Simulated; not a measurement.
# Simulated STM of Mo(110)-(2x1)-Fe surface alloy

Aim: Tersoff-Hamann images and vacuum spectra of Mo(110)-(2x1)-Fe surface alloy.

Main program and level: unnamed code; plane-wave DFT, PBEsol, built-in PAW, in the first sound run; inputs show where later runs differ.

### 1. The structure

The cell holds 8 atoms: 7 Mo and 1 Fe. Cell: a = 5.456 Å, b = 2.728 Å, c = 23.982 Å, α = 90.0°, β = 90.0°, γ = 70.5°. Vacuum lies along c.

### 2. Relaxing the slab

The structure is relaxed first, because levels and dipoles at a surface follow the positions of the outer atoms.

Contents of input.yaml:

```yaml
crystal:
  lattice:
    - [5.4559600438, 0.0, 0.0]
    - [0.909326674, 2.5719642299, 0.0]
    - [0.0, 0.0, 23.9821590822]
  atoms:
    - { symbol: Mo, position: [0.0, 0.0, 0.35443014] }
    - { symbol: Mo, position: [0.5, 0.0, 0.35443014] }
    - { symbol: Mo, position: [0.25, 0.5, 0.447306947] }
    - { symbol: Mo, position: [0.75, 0.5, 0.447306947] }
    - { symbol: Mo, position: [0.0, 0.0, 0.540183754] }
    - { symbol: Mo, position: [0.5, 0.0, 0.540183754] }
    - { symbol: Mo, position: [0.25, 0.5, 0.633060561] }
    - { symbol: Fe, position: [0.75, 0.5, 0.64556986], spin: 3.0 }
magnetization:
  spin_polarized: true
kpoints:
  mp_grid: { grid: [6, 11, 1] }
hamiltonian:
  xc: pbesol
scf:
  occupations: { method: fermi_dirac, width: 0.1 }
  convergence: { dr2_threshold: 1.0e-08 }
efield:
  axis: 3
  dipole_correction: true
  ramp_position: 0.97
  ramp_width: 0.06
relax:
  f_tol: 0.015
  max_steps: 90
  constraints: [{ sites: [0, 1, 2, 3] }]
output:
  write_potential: true
  write_density: true
  volumetric_format: npy
```

The run is started by

```sh
dft run input.yaml --threads 4 --pin off --max-ram 6144MiB --backend cpu --events-out ev --progress --plain --runs-dir out
```

Numbers of over 12 decimals in the logs are rounded to 6 here.

Output:

```text
Engine: dft, aarch64-unknown-linux-gnu
Pseudopotentials: kind: paw
Pseudopotential: Mo, paw, valence charge 14, recommended cutoff 420 eV (normal), Mo.paw
Pseudopotential: Fe, paw, valence charge 16, recommended cutoff 420 eV (normal), Fe.paw
Functional definition: PBEsol
  exchange = pbesol_x
  correlation = pbesol_c
Crystal: 8 atoms, lattice volume = 336.530 Å³
Basis set: ecut = 420 eV, 6617 PW (Γ), exchange–correlation on 80×40×324 points (8 copies of the dense FFT grid, shifted against one another)
Bands: 71, of which v1, the nominal top of the filled ones, is band 57 counted from 1 (56 counted from 0)
Symmetry: 2 space group operations
k-points: 34 of 66
Non-local potential: Mo, projectors of the file, l = 0: 3, l = 1: 2, l = 2: 2, l = 3: 1
Non-local potential: Fe, projectors of the file, l = 0: 3, l = 1: 2, l = 2: 3, l = 3: 1
PAW form: soft (Blöchl's): semilocal exchange-correlation on the pseudo side does not see the compensation charge
PAW frozen core: Mo, regenerated for the run's functional, and the local potential with it (the file was generated under x = pbe(κ = 0.804, μ = 0.219515), c = pbe(β = 0.066725))
PAW frozen core: Fe, regenerated for the run's functional, and the local potential with it (the file was generated under x = pbe(κ = 0.804, μ = 0.219515), c = pbe(β = 0.066725))
PAW one-centre angular grid: Mo, 590 points (default); XC on 64 Gauss nodes
PAW one-centre angular grid: Fe, 590 points (default); XC on 64 Gauss nodes
Initial density: superposition of atomic densities (neutral atoms: chi_scale 0, normalization atom)
Starting moments: Σ|m| = 3 μB on 1 of 8 sites
Initial wavefunctions: pseudopotential atomic-orbital guess
Functional: x = pbesol(κ = 0.804, μ = 0.123457), c = pbesol(β = 0.046)
SCF iter   1: F=—  HF=-38730.605852 eV  |F-HF|=—  |Δ(HF+E_count)|=         —  Δρ=3.34e-2 (↑3.30e-2 ↓3.34e-2)  dr2=3.43e1  dr2_m=1.46e-1  M=2.981 μB ∫|m|=3.306 μB  β_m=1.00  ethr=3.10e-3  p=-0.000 e·Å  D=-8.61e-7 V/Å  ΔV_dip=0.00 eV  dr2_dipole=2.39e-1  V_vac-E_F(+/−)=6.22/6.22 eV  ⟨swp⟩=9.0  Hψ=22859  notcnv=0
Mixer restart at iter 1: flushing history
efield: sawtooth ramp at fractional position 0.9700 (set: `efield.ramp_position`, or a place that a band, a saddle search or an elastic batch's reference lends), width 0.0600; the density the first Hamiltonian is built on has a dipole p = -0.000 e·Å; the dipole correction subtracts the counter field D = -8.61e-7 V/Å, which shifts the + side's vacuum level by +0.00 eV against the − side's; the planar-averaged density in the ramp window peaks in size at 2.6e-6 e/Å³
preconditioner: auto → LDOS  [metal: Δε(μ)=0.010 eV  Ē_g=4.339 eV  σ=0.100 eV  W_gap=0.02  n_scr=46 (ndim 8)  ℏωp=14.3 eV  f_vac=0.545  D(μ)=7.32/eV (n_scr^D=36)]
spin=Collinear: LDOS preconditioning applied to the charge; magnetization (m = ρ↑ − ρ↓) channel mixes plain (no charge-response kernel on spin).
SCF iter   2: F=—  HF=-38726.239574 eV  |F-HF|=—  |Δ(HF+E_count)|=    4.37e0  Δρ=1.90e-2 (↑1.90e-2 ↓1.90e-2)  dr2=1.01e1  dr2_m=5.28e-3  M=2.934 μB ∫|m|=3.451 μB  β_m=0.46  ethr=3.10e-3  p=-0.005 e·Å  D=-2.91e-3 V/Å  ΔV_dip=0.07 eV  dr2_dipole=1.75e-7  V_vac-E_F(+/−)=5.84/5.77 eV  ⟨swp⟩=2.9  Hψ=9944  notcnv=0
density mixer auto → msr1: a metal under ldos (density of states about μ 1.93 of a free-electron gas's, 46 screened modes)
SCF iter   3: F=—  HF=-38724.689078 eV  |F-HF|=—  |Δ(HF+E_count)|=    1.55e0  Δρ=6.57e-3 (↑6.57e-3 ↓5.69e-3)  dr2=4.31e-1  dr2_m=3.20e-2  M=2.861 μB ∫|m|=3.605 μB  β_m=0.62  ethr=3.10e-3  p=-0.000 e·Å  D=-1.48e-4 V/Å  ΔV_dip=0.00 eV  dr2_dipole=1.13e-1  V_vac-E_F(+/−)=5.19/5.19 eV  ⟨swp⟩=4.6  Hψ=11158  notcnv=0
SCF iter   4: F=—  HF=-38724.735037 eV  |F-HF|=—  |Δ(HF+E_count)|=   4.60e-2  Δρ=1.82e-3 (↑1.82e-3 ↓1.73e-3)  dr2=5.82e-2  dr2_m=3.26e-3  M=2.830 μB ∫|m|=3.587 μB  β_m=0.61  ethr=3.78e-4  p=0.006 e·Å  D=3.37e-3 V/Å  ΔV_dip=-0.08 eV  dr2_dipole=1.32e-2  V_vac-E_F(+/−)=4.89/4.97 eV  ⟨swp⟩=2.0  Hψ=7273  notcnv=0
SCF iter   5: F=—  HF=-38724.736754 eV  |F-HF|=—  |Δ(HF+E_count)|=         —  Δρ=7.94e-4 (↑5.05e-4 ↓7.94e-4)  dr2=4.04e-3  dr2_m=7.54e-4  M=2.802 μB ∫|m|=3.565 μB  β_m=0.61  ethr=5.10e-5  p=0.009 e·Å  D=4.98e-3 V/Å  ΔV_dip=-0.12 eV  dr2_dipole=1.53e-4  V_vac-E_F(+/−)=4.77/4.89 eV  ⟨swp⟩=2.0  Hψ=6707  notcnv=0
SCF iter   6: F=—  HF=-38724.737006 eV  |F-HF|=—  |Δ(HF+E_count)|=   2.53e-4  Δρ=3.89e-4 (↑2.75e-4 ↓3.89e-4)  dr2=1.57e-3  dr2_m=2.20e-4  M=2.796 μB ∫|m|=3.562 μB  β_m=0.71  ethr=3.55e-6  p=0.008 e·Å  D=4.50e-3 V/Å  ΔV_dip=-0.11 eV  dr2_dipole=4.30e-4  V_vac-E_F(+/−)=4.74/4.85 eV  ⟨swp⟩=3.1  Hψ=8819  notcnv=0
SCF iter   7: F=—  HF=-38724.737203 eV  |F-HF|=—  |Δ(HF+E_count)|=   1.96e-4  Δρ=1.93e-4 (↑1.33e-4 ↓1.93e-4)  dr2=5.68e-4  dr2_m=2.15e-5  M=2.793 μB ∫|m|=3.563 μB  β_m=0.69  ethr=1.38e-6  p=0.007 e·Å  D=4.01e-3 V/Å  ΔV_dip=-0.10 eV  dr2_dipole=1.75e-5  V_vac-E_F(+/−)=4.72/4.82 eV  ⟨swp⟩=2.1  Hψ=7058  notcnv=0
SCF iter   8: F=—  HF=-38724.737187 eV  |F-HF|=—  |Δ(HF+E_count)|=   1.53e-5  Δρ=6.06e-5 (↑3.88e-5 ↓6.06e-5)  dr2=8.35e-5  dr2_m=2.86e-6  M=2.791 μB ∫|m|=3.566 μB  β_m=0.76  ethr=4.99e-7  p=0.007 e·Å  D=3.78e-3 V/Å  ΔV_dip=-0.09 eV  dr2_dipole=2.46e-6  V_vac-E_F(+/−)=4.71/4.80 eV  ⟨swp⟩=2.1  Hψ=6905  notcnv=0
SCF iter   9: F=—  HF=-38724.737190 eV  |F-HF|=—  |Δ(HF+E_count)|=   2.94e-6  Δρ=3.24e-5 (↑3.24e-5 ↓2.81e-5)  dr2=1.72e-5  dr2_m=5.67e-7  M=2.789 μB ∫|m|=3.565 μB  β_m=0.79  ethr=7.33e-8  p=0.007 e·Å  D=3.65e-3 V/Å  ΔV_dip=-0.09 eV  dr2_dipole=9.58e-7  V_vac-E_F(+/−)=4.70/4.79 eV  ⟨swp⟩=2.1  Hψ=6782  notcnv=0
SCF iter  10: F=—  HF=-38724.737192 eV  |F-HF|=—  |Δ(HF+E_count)|=   2.12e-6  Δρ=1.96e-5 (↑1.96e-5 ↓1.64e-5)  dr2=4.08e-6  dr2_m=1.79e-7  M=2.788 μB ∫|m|=3.567 μB  β_m=0.68  ethr=1.51e-8  p=0.007 e·Å  D=3.55e-3 V/Å  ΔV_dip=-0.09 eV  dr2_dipole=8.22e-7  V_vac-E_F(+/−)=4.70/4.79 eV  ⟨swp⟩=2.8  Hψ=8777  notcnv=0
SCF iter  11: F=—  HF=-38724.737192 eV  |F-HF|=—  |Δ(HF+E_count)|=   6.10e-9  Δρ=9.42e-6 (↑9.42e-6 ↓5.73e-6)  dr2=5.87e-7  dr2_m=9.07e-8  M=2.787 μB ∫|m|=3.567 μB  β_m=0.62  ethr=3.58e-9  p=0.007 e·Å  D=3.51e-3 V/Å  ΔV_dip=-0.08 eV  dr2_dipole=1.42e-8  V_vac-E_F(+/−)=4.70/4.78 eV  ⟨swp⟩=2.9  Hψ=9191  notcnv=0
SCF iter  12: F=—  HF=-38724.737192 eV  |F-HF|=—  |Δ(HF+E_count)|=   1.44e-7  Δρ=4.09e-6 (↑4.09e-6 ↓3.36e-6)  dr2=4.56e-8  dr2_m=3.90e-8  M=2.787 μB ∫|m|=3.567 μB  β_m=0.81  ethr=5.15e-10  p=0.006 e·Å  D=3.49e-3 V/Å  ΔV_dip=-0.08 eV  dr2_dipole=2.02e-9  V_vac-E_F(+/−)=4.70/4.78 eV  ⟨swp⟩=3.3  Hψ=9425  notcnv=0
[...]
efield: sawtooth ramp at fractional position 0.9700 (set: `efield.ramp_position`, or a place that a band, a saddle search or an elastic batch's reference lends), width 0.0600; the density the first Hamiltonian is built on has a dipole p = 0.023 e·Å; the dipole correction subtracts the counter field D = 1.26e-2 V/Å, which shifts the + side's vacuum level by -0.30 eV against the − side's; the planar-averaged density in the ramp window peaks in size at 4.6e-6 e/Å³
preconditioner: auto → LDOS  [metal: Δε(μ)=0.008 eV  Ē_g=4.000 eV  σ=0.100 eV  W_gap=0.02  n_scr=36 (ndim 8)  ℏωp=14.3 eV  f_vac=0.566  D(μ)=7.41/eV (n_scr^D=40)]
spin=Collinear: LDOS preconditioning applied to the charge; magnetization (m = ρ↑ − ρ↓) channel mixes plain (no charge-response kernel on spin).
SCF iter   2: F=—  HF=-38725.477860 eV  |F-HF|=—  |Δ(HF+E_count)|=   5.18e-4  Δρ=3.41e-5 (↑3.37e-5 ↓3.41e-5)  dr2=2.91e-5  dr2_m=1.82e-8  M=2.307 μB ∫|m|=2.968 μB  β_m=0.37  ethr=7.10e-8  p=0.023 e·Å  D=1.26e-2 V/Å  ΔV_dip=-0.30 eV  dr2_dipole=4.74e-6  V_vac-E_F(+/−)=4.50/4.80 eV  ⟨swp⟩=1.9  Hψ=6578  notcnv=0
density mixer auto → msr1: a metal under ldos (density of states about μ 1.98 of a free-electron gas's, 46 screened modes)
SCF iter   3: F=—  HF=-38725.477857 eV  |F-HF|=—  |Δ(HF+E_count)|=   2.41e-6  Δρ=2.28e-5 (↑2.17e-5 ↓2.28e-5)  dr2=3.78e-6  dr2_m=9.16e-7  M=2.307 μB ∫|m|=2.968 μB  β_m=0.57  ethr=2.56e-8  p=0.023 e·Å  D=1.26e-2 V/Å  ΔV_dip=-0.30 eV  dr2_dipole=7.46e-7  V_vac-E_F(+/−)=4.50/4.80 eV  ⟨swp⟩=2.0  Hψ=6357  notcnv=0
SCF iter   4: F=—  HF=-38725.477858 eV  |F-HF|=—  |Δ(HF+E_count)|=   9.98e-7  Δρ=1.62e-5 (↑1.62e-5 ↓4.96e-6)  dr2=6.30e-7  dr2_m=2.45e-7  M=2.307 μB ∫|m|=2.968 μB  β_m=0.50  ethr=3.32e-9  p=0.023 e·Å  D=1.26e-2 V/Å  ΔV_dip=-0.30 eV  dr2_dipole=3.99e-8  V_vac-E_F(+/−)=4.50/4.80 eV  ⟨swp⟩=2.1  Hψ=8676  notcnv=0
SCF iter   5: F=—  HF=-38725.477858 eV  |F-HF|=—  |Δ(HF+E_count)|=  9.17e-10  Δρ=4.55e-6 (↑4.55e-6 ↓1.45e-6)  dr2=1.65e-7  dr2_m=1.60e-8  M=2.307 μB ∫|m|=2.968 μB  β_m=0.52  ethr=5.52e-10  p=0.023 e·Å  D=1.26e-2 V/Å  ΔV_dip=-0.30 eV  dr2_dipole=3.87e-8  V_vac-E_F(+/−)=4.50/4.80 eV  ⟨swp⟩=2.9  Hψ=8868  notcnv=0
SCF iter   6: F=—  HF=-38725.477858 eV  |F-HF|=—  |Δ(HF+E_count)|=   8.27e-9  Δρ=3.19e-6 (↑3.19e-6 ↓1.16e-6)  dr2=2.85e-8  dr2_m=1.19e-8  M=2.307 μB ∫|m|=2.968 μB  β_m=0.69  ethr=1.45e-10  p=0.023 e·Å  D=1.26e-2 V/Å  ΔV_dip=-0.30 eV  dr2_dipole=5.16e-9  V_vac-E_F(+/−)=4.50/4.80 eV  ⟨swp⟩=2.0  Hψ=5841  notcnv=0
SCF iter   7: F=—  HF=-38725.477858 eV  |F-HF|=—  |Δ(HF+E_count)|=   2.26e-8  Δρ=5.97e-7 (↑5.15e-7 ↓5.97e-7)  dr2=5.71e-9  dr2_m=2.25e-10  M=2.307 μB ∫|m|=2.968 μB  β_m=0.62  ethr=2.50e-11  p=0.023 e·Å  D=1.26e-2 V/Å  ΔV_dip=-0.30 eV  dr2_dipole=1.86e-10  V_vac-E_F(+/−)=4.50/4.80 eV  ⟨swp⟩=2.9  Hψ=9663  notcnv=0
SCF iter   8: F=—  HF=-38725.477858 eV  |F-HF|=—  |Δ(HF+E_count)|=   1.78e-9  Δρ=5.25e-7 (↑5.25e-7 ↓2.93e-7)  dr2=3.04e-9  dr2_m=7.68e-11  M=2.307 μB ∫|m|=2.968 μB  β_m=0.42  ethr=5.01e-12  p=0.023 e·Å  D=1.26e-2 V/Å  ΔV_dip=-0.30 eV  dr2_dipole=3.52e-10  V_vac-E_F(+/−)=4.50/4.80 eV  ⟨swp⟩=3.1  Hψ=9795  notcnv=0
SCF iter   9: F=-38725.477858 eV  HF=-38725.477858 eV  |F-HF|=4.03e-9  |Δ(HF+E_count)|=  6.69e-10  Δρ=4.60e-7 (↑2.00e-7 ↓4.60e-7)  dr2=3.64e-9  dr2_m=6.96e-11  M=2.307 μB ∫|m|=2.968 μB  ethr=2.67e-12  p=0.023 e·Å  D=1.26e-2 V/Å  ΔV_dip=-0.30 eV  dr2_dipole=7.50e-10  V_vac-E_F(+/−)=4.50/4.80 eV  ⟨swp⟩=6.2  Hψ=27218  notcnv=0
SCF 6 converged in 9 iterations: F = -38725.477858 eV  dr2 = 3.64e-9
relax step   6: F+E_penalty+E_count = -38725.47785820 eV  Δ(F+E_penalty+E_count) = -4.454e-5 eV  max|allowed force component| = 3.538e-3 eV/Å  Δτ_max = 0.0013 Å  (9 SCF iters, accepted)
NSCF: frozen V_eff on 34 k-points
the band table was solved once a step of the walk had ended and its energy, with any forces and stress, was formed, with the checks that follow a solve (21386 applications of the Hamiltonian). They found nothing against the state; the energy, forces and stress were not computed again (output.eigenvalues in the input reference)
WARN: The output density's exchange-correlation potential varies sharply where the density is thin. Do not read a vacuum level from v_tot or v_xc, or from such a field of the output density. On a cell that repeats whose density bears no net charge and no dipole along the vacuum's axis use v_es (v_loc + v_h of the components); under efield.dipole_correction with no amplitude use v_es + v_field, which holds any externa [...]
SCF converged after 9 iterations
Magnetization: 2.3068 μB (58.1534 up, 55.8466 down)
Absolute magnetization: 2.9837 μB (∫|ρ↑−ρ↓|, with the PAW one-centre terms)
Spin contamination: 0.6019 ħ² per cell (⟨S²⟩ above its minimum at these occupations)
Per-site moments (μB) at R_I (Å): [(-0.00720526, 1.125292), (-0.00720526, 1.125292), (0.016865, 1.116740), (-0.012772, 1.123236), (-0.013106, 1.037440), (-0.013106, 1.037440), (-0.063223, 1.056667), (2.434700, 1.037440)]
Free energy (F): -38725.477858 eV
Harris-Foulkes:  -38725.477858 eV  (|F-HF|=4.03e-9)
Internal energy: -38725.229620 eV  (E = F + TS)
E sigma→0 (E₀):  -38725.353739 eV
Entropy (-TS):   -0.248239 eV (-31.030 meV/atom)
Fermi energy:    4.558418 eV
Dipole field:    D = 0.012579 V/Å  (p = 0.023395 e·Å, saw-weighted, corrected)
Work function:   Φ+ = 4.4956 eV   Φ− = 4.7973 eV
Levels:          The Fermi level and band energies are counted from a zero that moves with the ramp; work functions are not
--- Per-component energies (eV) ---
  E_band       = -2423.418135
  E_kinetic    = 3426.135270
  E_local      = -147866.349717  (includes V_loc(G=0)·N_el)
  E_nonlocal   = 1239.372601
  E_hartree    = 71917.125597
  E_xc         = -1385.414977
  E_vxc        = -1739.366230  (∫ρ·V_xc dr)
  E_paw        = -23344.178965  (= ΣΔE_a)
  E_vpaw       = -1317.694434  (= ΣTr[D̂ρ^β])
  E_aug_tail   = 0.001135  (compensation charges beyond the density's cutoff)
  E_efield     = 0.000147  (sawtooth field / dipole correction)
  E_vefield    = 0.233523  (∫n·V_field dr)
  E_ewald      = 57286.434992
  E_core_change = 1.644297  (= ΣΔE_core)
  E_smearing   = -0.248239  (= −TS)
  E_closure    = -0.000000  (closes the sum)
  Σ components = -38725.477858   (vs F -38725.477858, Δ=0.00e0)
--- Forces (eV/Å), atoms counted from 1 ---
  atom   1  Mo    -0.01452185     0.07309250     0.81991710
  atom   2  Mo     0.01452185    -0.07309250     0.81991710
  atom   3  Mo     0.00000000     0.00000000    -0.77320453
  atom   4  Mo     0.00000000     0.00000000    -0.86789557
  atom   5  Mo     0.00235563    -0.00032136     0.00246928
  atom   6  Mo    -0.00235563     0.00032136     0.00246928
  atom   7  Mo     0.00000000     0.00000000    -0.00353798
  atom   8  Fe     0.00000000     0.00000000    -0.00010926
  max |Σ_I F_I| component: 2.54e-5 eV/Å
--- Band table (eV; the first three rows and the last of 68) ---
  k-point 0 ↑: bands = [... 53 lower, 3.4552, 3.7047, 3.7530, 4.4902, 4.7799, 5.1411, 5.4338, 5.7114, ... 10 higher]
  k-point 1 ↑: bands = [... 53 lower, 3.2938, 3.4467, 3.7161, 4.3324, 4.4238, 4.8882, 5.1153, 5.2189, ... 10 higher]
  k-point 2 ↑: bands = [... 53 lower, 3.0840, 3.5484, 3.6886, 3.8097, 4.0866, 4.4527, 4.5590, 4.7174, ... 10 higher]
  k-point 33 ↓: bands = [... 53 lower, 3.9922, 4.0772, 4.0894, 4.7481, 4.8448, 4.9661, 5.1142, 5.6004, ... 10 higher]
--- Relaxed structure (6 steps of the walk, 6 accepted, 0 SCFs on fresh bases) ---
  F+E_penalty+E_count = -38725.47785820 eV   max|allowed force component| = 3.538e-3 eV/Å
  atoms:
    - { symbol: Mo, position: [0.0, 0.0, 0.35443014] }
    - { symbol: Mo, position: [0.5, 0.0, 0.35443014] }
    - { symbol: Mo, position: [0.25, 0.5, 0.447306947] }
    - { symbol: Mo, position: [0.75, 0.5, 0.447306947] }
    - { symbol: Mo, position: [-0.000521021, -0.00966123, 0.539520] }
    - { symbol: Mo, position: [0.500521, 0.00966123, 0.539520] }
    - { symbol: Mo, position: [0.25, 0.5, 0.624190] }
    - { symbol: Fe, position: [0.75, 0.5, 0.620815] }
```

The job ended after 4.8 min (4 threads of Arm Neoverse V2, shared host; peak memory 1.5 GiB).

Relaxation path:

| step | energy less that of the first step (eV) | largest force component (eV/Å) |
| --- | --- | --- |
| 1 | 0.0000 | 1.6154 |
| 2 | -0.4571 | 1.2589 |
| 3 | -0.6535 | 0.6696 |
| 4 | -0.7374 | 0.1755 |
| 5 | -0.7406 | 0.0233 |
| 6 | -0.7407 | 0.0035 |

Forces are held to the 2 operations that the run works with; a distortion that breaks them can't arise in this run.

The atoms that moved most (Å):

| atom | dx | dy | dz | length |
| --- | --- | --- | --- | --- |
| Fe8 | 0.000 | 0.000 | -0.594 | 0.594 |
| Mo7 | 0.000 | 0.000 | -0.213 | 0.213 |
| Mo6 | 0.012 | 0.025 | -0.016 | 0.032 |
| Mo5 | -0.012 | -0.025 | -0.016 | 0.032 |

This step gave:

| Item | Value |
| --- | --- |
| energy at zero smearing | -38725.3537 eV |
| total moment | 2.307 μB |
| site moments | -0.007205, -0.007205, 0.01687, -0.01277, -0.01311, -0.01311, -0.06322, 2.435 μB |
| work function, upper face | 4.496 eV |
| work function, lower face | 4.797 eV |
| dipole along the normal | 0.02340 e·Å |
| step between the vacuum levels | -0.3017 eV |

Site moment by atom:

| atom | site moment (μB) |
| --- | --- |
| Mo1 | -0.01 |
| Mo2 | -0.01 |
| Mo3 | 0.02 |
| Mo4 | -0.01 |
| Mo5 | -0.01 |
| Mo6 | -0.01 |
| Mo7 | -0.06 |
| Fe8 | 2.43 |

The relaxation took 6 steps and lowered the energy by 0.74 eV; the largest force on the free atoms ends at 0.0035 eV/Å.

The work function of the upper face is 4.50 eV.

[end of part 1 of 3]

[Logs are printed without paths, hosts, clocks, repeated set-up lines and the standing remarks that a program may print on its own settings, such as how far it seeks lower states.]

[Hosts, paths, dates, database ids (printed as entryN), source tags and the programs' standing remarks are cut or masked in the printed files.]
